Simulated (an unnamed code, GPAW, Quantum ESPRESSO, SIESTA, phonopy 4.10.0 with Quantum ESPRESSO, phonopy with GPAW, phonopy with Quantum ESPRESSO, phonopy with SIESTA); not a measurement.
**NaMgBr3 (Pm-3m): zone-centre modes from displaced atoms**

Wanted: relaxed cell and Γ modes of NaMgBr3 (Pm-3m), from more than one program.

Calculated with Quantum ESPRESSO 7.5; DFT LDA, scalar-relativistic, plane waves, JTH PAW pseudopotentials (first level).

The structure was built from a prototype and need not be the compound's stable phase.

### 1. The starting structure

It takes space group Pm-3m (No. 221, cubic). The conventional cell has a = 5.253 Å, b = 5.253 Å, c = 5.253 Å, α = 90.00°, β = 90.00°, γ = 90.00°. Na has 12 Br at 3.71 Å nearest. Mg has 6 Br at 2.63 Å nearest. Nearest to Br lie 2 Mg at 2.63 Å and 4 Na at 3.71 Å. Farther neighbours and most contacts between anions are not listed.

### 2. A probe with smearing

A cheap run with smearing and empty bands tells whether the crystal has a gap, which sets the smearing width and the k meshes later on.

This step: DFT LDA, scalar-relativistic, plane waves, PAW; PAW set soft_1 (unnamed code).

Input file input.yaml:

```yaml
crystal:
  lattice:
    - [5.2528, 0.0, 0.0]
    - [0.0, 5.2528, 0.0]
    - [0.0, 0.0, 5.2528]
  atoms:
    - { symbol: Na, position: [0.0, 0.0, 0.0] }
    - { symbol: Mg, position: [0.5, 0.5, 0.5] }
    - { symbol: Br, position: [0.5, 0.5, 0.0] }
    - { symbol: Br, position: [0.5, 0.0, 0.5] }
    - { symbol: Br, position: [0.0, 0.5, 0.5] }
kpoints:
  mp_grid: { grid: [4, 4, 4] }
hamiltonian:
  xc: lda
  pseudopotentials: { kind: paw, paw: { folder: soft_1 }, xc_functional: pbe }
scf:
  occupations: { method: gaussian, width: 0.1 }
output:
  forces: true
  stress: true
  eigenvalues: true
```

The run is started by

```sh
> dft run input.yaml --threads 4 --pin off --max-ram 9216MiB --backend cpu --events-out ev --progress --plain --runs-dir out
```

Numbers of over 12 decimals in the logs are rounded to 6 here.

Output:

```text
Engine: dft, aarch64-unknown-linux-gnu
Pseudopotentials: kind: paw
Pseudopotential: Na, paw, valence charge 9, recommended cutoff 420 eV (normal), soft_1/Na.paw
Pseudopotential: Mg, paw, valence charge 10, recommended cutoff 420 eV (normal), soft_1/Mg.paw
Pseudopotential: Br, paw, valence charge 7, recommended cutoff 420 eV (normal), soft_1/Br.paw
Functional definition: SPW92
  exchange = slater_x
  correlation = pw_c
Crystal: 5 atoms, lattice volume = 144.935 Å³
Basis set: ecut = 420 eV, 2897 PW (Γ)
Bands: 25, of which v1, the nominal top of the filled ones, is band 20 counted from 1 (19 counted from 0)
Symmetry: 48 space group operations
Space group: Pm-3m (ITA 221), of the structure as read, at distance tolerance 5.3e-5 Å
k-points: 10 of 64
Non-local potential: Na, projectors of the file, l = 0: 3, l = 1: 2, l = 2: 1
Non-local potential: Mg, projectors of the file, l = 0: 3, l = 1: 2, l = 2: 1
[...]
--- Forces (eV/Å), atoms counted from 1 ---
  atom   1  Na    -0.00000000     0.00000000    -0.00000000
  atom   2  Mg     0.00000000    -0.00000000     0.00000000
  atom   3  Br    -0.00000000     0.00000000    -0.00000000
  atom   4  Br    -0.00000000    -0.00000000    -0.00000000
  atom   5  Br     0.00000000     0.00000000    -0.00000000
  max |Σ_I F_I| component: 4.78e-29 eV/Å
--- Stress (GPa, compression-positive) ---
       -1.596982       0.000000      -0.000000
        0.000000      -1.596982       0.000000
       -0.000000       0.000000      -1.596982
  P = ⅓ Tr σ = -1.5970 GPa (-15.970 kbar)
--- Band table (eV; the first three rows and the last of 10) ---
  k-point 0: bands = [... 16 lower, 1.1171, 1.4102, 1.4102, 1.4102, 4.5908, 4.8852, 8.7036, 8.7036, ... 1 higher]
  k-point 1: bands = [... 16 lower, 0.9044, 0.9887, 1.3260, 1.3260, 5.4680, 5.7234, 8.3986, 9.0023, ... 1 higher]
  k-point 2: bands = [... 16 lower, 0.5996, 0.8691, 1.3113, 1.3113, 6.8596, 6.9190, 7.2263, 9.3007, ... 1 higher]
  k-point 9: bands = [... 16 lower, 0.8160, 1.9756, 1.9756, 1.9756, 5.6007, 7.6480, 7.6480, 7.6480, ... 1 higher]
[key lines of the parts left out:]
SCF converged after 8 iterations
Free energy (F): -11456.554445 eV
Fermi energy:    3.285798 eV
```

It took 0.79 s on 4 threads of Arm Neoverse V1, shared host; peak memory 0.37 GiB.

Worked out from the results:

```yaml
pressure: -1.597 GPa
gap_on_the_k_mesh: 2.615 eV
volume_per_atom: 28.99 Å³
```

A gap of 2.6 eV opens on this mesh, so the crystal is taken as an insulator; the start stands at -1.6 GPa.

### 3. The level's own cell, Quantum ESPRESSO LDA

A level has its own equilibrium cell, which is sought here; levels that aren't relaxed below take the first one's cell. Plane waves with JTH PAW potentials: the basis doesn't move with the atoms and converges with the cutoff.

This step: DFT LDA, scalar-relativistic, plane waves, JTH PAW pseudopotentials (Quantum ESPRESSO 7.5).

Input file relax.py:

```python
import os
import numpy as np
from ase.io import read, write
from ase.calculators.espresso import Espresso, EspressoProfile
from ase.constraints import FixSymmetry
from ase.optimize import BFGS
from ase.filters import FrechetCellFilter

def calculator(label):
    return Espresso(profile=EspressoProfile(command='mpirun -n 4 pw.x -nk 4', pseudo_dir=os.path.abspath('pseudo')), directory=label,
                    pseudopotentials={'Na': 'Na.upf', 'Mg': 'Mg.upf', 'Br': 'Br.upf'}, kpts=(4, 4, 4),
                    input_data=dict(ecutwfc=68.0, ecutrho=340.0, occupations='smearing', smearing='gaussian', degauss=0.002, conv_thr=1e-10,
                                    mixing_beta=0.7, electron_maxstep=200, tprnfor=True, tstress=True, disk_io='none'))

atoms = read('POSCAR')
atoms.set_constraint(FixSymmetry(atoms, symprec=1e-3))
atoms.calc = calculator('relax')
opt = BFGS(FrechetCellFilter(atoms), trajectory='relax.traj')
if not opt.run(fmax=0.002, steps=80):
    raise RuntimeError('relaxation not converged')
print('cell', atoms.cell.cellpar().round(4), 'volume per atom', round(atoms.get_volume() / len(atoms), 4))
```

Input file POSCAR:

```
Na Mg Br
 1.0000000000000000
     5.2527999999999997    0.0000000000000000    0.0000000000000000
     0.0000000000000000    5.2527999999999997    0.0000000000000000
     0.0000000000000000    0.0000000000000000    5.2527999999999997
 Na  Mg  Br 
   1   1   3
Direct
  0.0000000000000000  0.0000000000000000  0.0000000000000000
  0.4999999999999999  0.4999999999999999  0.4999999999999999
  0.4999999999999999  0.4999999999999999  0.0000000000000000
  0.4999999999999999  0.0000000000000000  0.4999999999999999
  0.0000000000000000  0.4999999999999999  0.4999999999999999
```

The run is started by

```sh
> python relax.py
```

Output:

```text
[clock times left out]
Step          Energy          fmax
BFGS:    0   -11443.088280        0.286346
BFGS:    1   -11443.091681        0.274733
BFGS:    2   -11443.128433        0.022572
BFGS:    3   -11443.128752        0.001560
cell [ 5.1555  5.1555  5.1555 90.     90.     90.    ] volume per atom 27.4054
```

Relaxation path:

```tsv
step	energy less that of the first step (eV)	volume (Å³)
1	0.0000	144.93
2	-0.0034	144.58
3	-0.0402	136.42
4	-0.0405	137.03
```

```tsv
conventional cell, symmetrised	before	after	change
a (Å)	5.253	5.155	-1.9 %
b (Å)	5.253	5.155	-1.9 %
c (Å)	5.253	5.155	-1.9 %
volume (Å³/atom)	28.99	27.41	-5.5 %
```

Final coordinates:

```
CELL_PARAMETERS angstrom
5.15547 0.00000 0.00000
0.00000 5.15547 0.00000
0.00000 0.00000 5.15547
ATOMIC_POSITIONS crystal
Na 0.00000 0.00000 0.00000
Mg 0.50000 0.50000 0.50000
Br 0.50000 0.50000 0.00000
Br 0.50000 0.00000 0.50000
Br 0.00000 0.50000 0.50000
```

Worked out from the results:

- volume per atom: 27.41 Å³

The cutoff is raised for this step, since the stress converges more slowly than the forces and a low one would shrink the cell.

### 4. Displaced cells, Quantum ESPRESSO LDA (own cell)

At the zone centre all cells move alike, so single atoms of the unit cell are moved, by 0.02 Å along the few directions that symmetry leaves unlike.

Input file forces.py:

```python
import os
import numpy as np
from ase.io import read, write
from ase.calculators.espresso import Espresso, EspressoProfile
from glob import glob

def calculator(label):
    return Espresso(profile=EspressoProfile(command='mpirun -n 4 pw.x -nk 4', pseudo_dir=os.path.abspath('pseudo')), directory=label,
                    pseudopotentials={'Na': 'Na.upf', 'Mg': 'Mg.upf', 'Br': 'Br.upf'}, kpts=(4, 4, 4),
                    input_data=dict(ecutwfc=50.0, ecutrho=250.0, occupations='smearing', smearing='gaussian', degauss=0.002, conv_thr=1e-10,
                                    mixing_beta=0.7, electron_maxstep=200, tprnfor=True, tstress=False, disk_io='none'))

forces = []
for name in sorted(glob('POSCAR-*')):
    atoms = read(name, format='vasp')
    atoms.calc = calculator(name.replace('POSCAR', 'disp'))
    forces.append(atoms.get_forces())
    print(name, 'energy', round(atoms.get_potential_energy(), 6), 'eV  largest force', round(float(abs(forces[-1]).max()), 5), 'eV/A', flush=True)
np.save('forces.npy', np.array(forces))
```

Input file POSCAR:

```
Na Mg Br
 1.0000000000000000
     5.1554729000000012    0.0000000000000000    0.0000000000000000
     0.0000000000000000    5.1554729000000012    0.0000000000000000
     0.0000000000000000    0.0000000000000000    5.1554729000000012
 Na  Mg  Br 
   1   1   3
Direct
  0.0000000000000000  0.0000000000000000  0.0000000000000000
  0.5000000000000000  0.5000000000000000  0.5000000000000000
  0.5000000000000000  0.5000000000000000  0.0000000000000000
  0.5000000000000000  0.0000000000000000  0.5000000000000000
  0.0000000000000000  0.5000000000000000  0.5000000000000000
```

Input file displace.py:

```python
import phonopy
from phonopy.interface.calculator import read_crystal_structure, write_supercells_with_displacements

cell, info = read_crystal_structure('POSCAR', interface_mode='vasp')
ph = phonopy.Phonopy(cell, supercell_matrix=[1, 1, 1], primitive_matrix='P')
ph.generate_displacements(distance=0.02)
write_supercells_with_displacements('vasp', ph.supercell, ph.supercells_with_displacements)
ph.save('phonopy_disp.yaml')
print(len(ph.supercells_with_displacements), 'displaced supercells of', len(ph.supercell), 'atoms')
```

The run is started by

```sh
> python displace.py
> python forces.py
```

Output:

```text
POSCAR-001 energy -11443.074751 eV  largest force 0.00949 eV/A
POSCAR-002 energy -11443.073905 eV  largest force 0.08976 eV/A
POSCAR-003 energy -11443.073901 eV  largest force 0.10201 eV/A
```

The largest force components lie between 0.0095 and 0.10 eV/Å. The forces are taken at 50 Ry, well under the cutoff of the relaxation, so they carry a larger basis error.

### 5. From forces to phonons, Quantum ESPRESSO LDA (own cell)

Forces over shifts give the constants, symmetry fills in the rest, and the drift of the forces is removed so that the acoustic modes vanish at Γ.

Input file phonons.py:

```python
import numpy as np
import phonopy

ph = phonopy.load('phonopy_disp.yaml', produce_fc=False, is_nac=False)
f = np.load('forces.npy')
ph.forces = f - f.mean(axis=1, keepdims=True)
ph.produce_force_constants()
ph.symmetrize_force_constants()
ph.run_qpoints([[0, 0, 0]])
print('THz', np.round(ph.qpoints.frequencies[0], 3))
ph.set_irreps([0, 0, 0], degeneracy_tolerance=0.05)
ph.show_irreps()
```

The run is started by

```sh
> python phonons.py
```

Output:

```text
THz [-2.436 -2.436 -2.436  0.     0.     0.     0.492  0.492  0.492  2.43
  2.43   2.43   7.531  7.531  7.531]

-------------------------------
  Irreducible representations
-------------------------------
q-point: [0. 0. 0.]
Point group: m-3m
Point group at q-point: m-3m

Original rotation matrices:

     1         2         3         4         5         6
 --------  --------  --------  --------  --------  --------
  1  0  0  -1  0  0   0 -1  0   0  1  0  -1  0  0   1  0  0
  0  1  0   0 -1  0   1  0  0  -1  0  0   0 -1  0   0  1  0
  0  0  1   0  0 -1   0  0  1   0  0 -1   0  0  1   0  0 -1

     7         8         9        10        11        12
 --------  --------  --------  --------  --------  --------
  0  1  0   0 -1  0   1  0  0  -1  0  0   0 -1  0   0  1  0
 -1  0  0   1  0  0   0 -1  0   0  1  0  -1  0  0   1  0  0
  0  0  1   0  0 -1   0  0 -1   0  0  1   0  0 -1   0  0  1

    13        14        15        16        17        18
 --------  --------  --------  --------  --------  --------
 -1  0  0   1  0  0   0  1  0   0 -1  0   0  0  1   0  0 -1
  0  1  0   0 -1  0   1  0  0  -1  0  0   1  0  0  -1  0  0
  0  0 -1   0  0  1   0  0 -1   0  0  1   0  1  0   0 -1  0

    19        20        21        22        23        24
 --------  --------  --------  --------  --------  --------
  0  0  1   0  0 -1   0  0  1   0  0 -1   0  0  1   0  0 -1
  0 -1  0   0  1  0  -1  0  0   1  0  0   0  1  0   0 -1  0
  1  0  0  -1  0  0   0 -1  0   0  1  0  -1  0  0   1  0  0

    25        26        27        28        29        30
 --------  --------  --------  --------  --------  --------
  0  0 -1   0  0  1   0  0 -1   0  0  1   0  0 -1   0  0  1
  1  0  0  -1  0  0   0 -1  0   0  1  0  -1  0  0   1  0  0
  0 -1  0   0  1  0  -1  0  0   1  0  0   0  1  0   0 -1  0

    31        32        33        34        35        36
 --------  --------  --------  --------  --------  --------
  0  0 -1   0  0  1   0  1  0   0 -1  0   1  0  0  -1  0  0
[...]
37        38        39        40        41        42
 --------  --------  --------  --------  --------  --------
[...]
43        44        45        46        47        48
 --------  --------  --------  --------  --------  --------
[...]
Transformation matrix:

 1.000  0.000  0.000
 0.000  1.000  0.000
 0.000  0.000  1.000

Rotation matrices after transformation matrix:

     E         i        C4        S4       C4^2       sgh
 --------  --------  --------  --------  --------  --------
[...]
C4        S4       C4^2       sgh       C2        sgd
 --------  --------  --------  --------  --------  --------
[...]
C4^2       sgh       C2        sgd       C3        S6
 --------  --------  --------  --------  --------  --------
[...]
C2        sgd       C3        S6        C4        S4
 --------  --------  --------  --------  --------  --------
[...]
C3        S6        C2        sgd       C3        S6
 --------  --------  --------  --------  --------  --------
[...]
C4        S4        C3        S6        C4        S4
 --------  --------  --------  --------  --------  --------
[...]
0  1  0   0 -1  0   0  0  1   0  0 -1   0  0  1   0  0 -1
  1  0  0  -1  0  0   1  0  0  -1  0  0   0 -1  0   0  1  0

    C3        S6        C2        sgd       C3        S6
 --------  --------  --------  --------  --------  --------
  0 -1  0   0  1  0  -1  0  0   1  0  0   0 -1  0   0  1  0
  0  0  1   0  0 -1   0  0  1   0  0 -1   0  0 -1   0  0  1
 -1  0  0   1  0  0   0  1  0   0 -1  0   1  0  0  -1  0  0

    C2        sgd       C3        S6        C4        S4
 --------  --------  --------  --------  --------  --------
 -1  0  0   1  0  0   0  1  0   0 -1  0   1  0  0  -1  0  0
  0  0 -1   0  0  1   0  0 -1   0  0  1   0  0 -1   0  0  1
  0 -1  0   0  1  0  -1  0  0   1  0  0   0  1  0   0 -1  0

Character table:

  1 (  -2.436): T1u
    ( 3,   0.0) ( 3, 180.0) ( 1,   0.0) ( 1, 180.0) ( 1, 180.0) ( 1,   0.0)
    ( 1,   0.0) ( 1, 180.0) ( 1, 180.0) ( 1,   0.0) ( 1, 180.0) ( 1,   0.0)
    ( 1, 180.0) ( 1,   0.0) ( 1, 180.0) ( 1,   0.0) ( 0,   0.0) ( 0,   0.0)
    ( 1, 180.0) ( 1,   0.0) ( 0,   0.0) ( 0,   0.0) ( 1,   0.0) ( 1, 180.0)
    ( 0,   0.0) ( 0,   0.0) ( 1, 180.0) ( 1,   0.0) ( 0,   0.0) ( 0,   0.0)
    ( 1,   0.0) ( 1, 180.0) ( 0,   0.0) ( 0,   0.0) ( 1,   0.0) ( 1, 180.0)
    ( 0,   0.0) ( 0,   0.0) ( 1, 180.0) ( 1,   0.0) ( 0,   0.0) ( 0,   0.0)
    ( 1, 180.0) ( 1,   0.0) ( 0,   0.0) ( 0,   0.0) ( 1,   0.0) ( 1, 180.0)

  4 (  -0.000): T1u
    ( 3,   0.0) ( 3, 180.0) ( 1,   0.0) ( 1, 180.0) ( 1, 180.0) ( 1,   0.0)
    ( 1,   0.0) ( 1, 180.0) ( 1, 180.0) ( 1,   0.0) ( 1, 180.0) ( 1,   0.0)
    ( 1, 180.0) ( 1,   0.0) ( 1, 180.0) ( 1,   0.0) ( 0,   0.0) ( 0,   0.0)
    ( 1, 180.0) ( 1,   0.0) ( 0,   0.0) ( 0,   0.0) ( 1,   0.0) ( 1, 180.0)
    ( 0,   0.0) ( 0,   0.0) ( 1, 180.0) ( 1,   0.0) ( 0,   0.0) ( 0,   0.0)
    ( 1,   0.0) ( 1, 180.0) ( 0,   0.0) ( 0,   0.0) ( 1,   0.0) ( 1, 180.0)
    ( 0,   0.0) ( 0,   0.0) ( 1, 180.0) ( 1,   0.0) ( 0,   0.0) ( 0,   0.0)
    ( 1, 180.0) ( 1,   0.0) ( 0,   0.0) ( 0,   0.0) ( 1,   0.0) ( 1, 180.0)

  7 (   0.492): T2u
[...]
10 (   2.430): T1u
[...]
13 (   7.531): T1u
    ( 3,   0.0) ( 3, 180.0) ( 1,   0.0) ( 1, 180.0) ( 1, 180.0) ( 1,   0.0)
    ( 1,   0.0) ( 1, 180.0) ( 1, 180.0) ( 1,   0.0) ( 1, 180.0) ( 1,   0.0)
    ( 1, 180.0) ( 1,   0.0) ( 1, 180.0) ( 1,   0.0) ( 0,   0.0) ( 0,   0.0)
    ( 1, 180.0) ( 1,   0.0) ( 0,   0.0) ( 0,   0.0) ( 1,   0.0) ( 1, 180.0)
    ( 0,   0.0) ( 0,   0.0) ( 1, 180.0) ( 1,   0.0) ( 0,   0.0) ( 0,   0.0)
    ( 1,   0.0) ( 1, 180.0) ( 0,   0.0) ( 0,   0.0) ( 1,   0.0) ( 1, 180.0)
    ( 0,   0.0) ( 0,   0.0) ( 1, 180.0) ( 1,   0.0) ( 0,   0.0) ( 0,   0.0)
    ( 1, 180.0) ( 1,   0.0) ( 0,   0.0) ( 0,   0.0) ( 1,   0.0) ( 1, 180.0)
```

Numbers from this step:

```yaml
highest_optical_zone_centre_mode_no_lo_to_term: 251.2 cm⁻¹
lowest_optical_zone_centre_mode: -81.26 cm⁻¹
```

No LO-TO term; unit eigenvectors of the mass-weighted matrix. The modes at Γ (shares of kinetic energy by element, %) (negative means imaginary):

```tsv
mode	frequency (cm⁻¹)	symmetry	Na %	Mg %	Br %
1	-81.3	T1u	88	0	12
2	-81.3	T1u	88	0	12
3	-81.3	T1u	88	0	12
4	0.0	T1u	8	8	84
5	0.0	T1u	8	8	84
6	0.0	T1u	8	8	84
7	16.4	T2u	0	0	100
8	16.4	T2u	0	0	100
9	16.4	T2u	0	0	100
10	81.1	T1u	4	28	69
11	81.1	T1u	4	28	69
12	81.1	T1u	4	28	69
13	251.2	T1u	0	64	36
14	251.2	T1u	0	64	36
15	251.2	T1u	0	64	36
```

Displacements in mode 3 (-81.3 cm⁻¹), the largest set to 1:
```
Na1  0.01  1.00  0.63
Mg2  0.00  0.02  0.01
Br3  0.00 -0.14 -0.01
Br4  0.00 -0.02 -0.09
Br5  0.00 -0.14 -0.09
```

Displacements in mode 13 (251.2 cm⁻¹), the largest set to 1:
```
Na1  0.00 -0.01  0.01
Mg2  0.00  1.00 -1.00
Br3  0.00  0.05  0.41
Br4  0.00 -0.41 -0.05
Br5  0.00  0.05 -0.05
```

The lowest optical mode at Γ is imaginary, 81i cm⁻¹.

### 6. Displaced cells, GPAW LDA

Plane waves don't move with the atoms and converge with the cutoff; the PAW setups add fixed atomic parts.

This step: DFT LDA, scalar-relativistic, plane waves, GPAW PAW setups (GPAW 26.7.0).

Input file forces.py:

```python
import os
import numpy as np
from ase.io import read, write
from gpaw import GPAW, PW, FermiDirac
from glob import glob
from ase.parallel import parprint, world

def calculator(label):
    return GPAW(mode=PW(650), xc='LDA', kpts={'size': (4, 4, 4), 'gamma': True}, occupations=FermiDirac(0.01),
                convergence={'forces': 1e-4, 'density': 1e-7}, maxiter=200, txt=label + '.txt')

forces = []
for name in sorted(glob('POSCAR-*')):
    atoms = read(name, format='vasp')
    atoms.calc = calculator(name.replace('POSCAR', 'disp'))
    forces.append(atoms.get_forces())
    parprint(name, 'energy', round(atoms.get_potential_energy(), 6), 'eV  largest force', round(float(abs(forces[-1]).max()), 5), 'eV/A', flush=True)
if world.rank == 0:
    np.save('forces.npy', np.array(forces))
```

POSCAR is that of step 4.

displace.py is that of step 4.

The run is started by

```sh
> python displace.py
> mpirun -n 4 gpaw python forces.py
```

Output:

```text
POSCAR-001 energy -16.574005 eV  largest force 0.00967 eV/A
POSCAR-002 energy -16.573169 eV  largest force 0.08876 eV/A
POSCAR-003 energy -16.573155 eV  largest force 0.10156 eV/A
```

Numbers from this step:

```
net force left over, by displaced cell : 0, 0, 0 eV/Å
```

The largest force components lie between 0.0097 and 0.10 eV/Å.

(Continued in part 2 of 2.)

[Host names and launcher messages were left out of these logs when they were recorded.]

[Logs are printed without paths, hosts, clocks, repeated set-up lines and the standing remarks that a program may print on its own settings, such as how far it seeks lower states.]

[Hosts, paths, dates, database ids (printed as entryN), source tags and the programs' standing remarks are cut or masked in the printed files.]
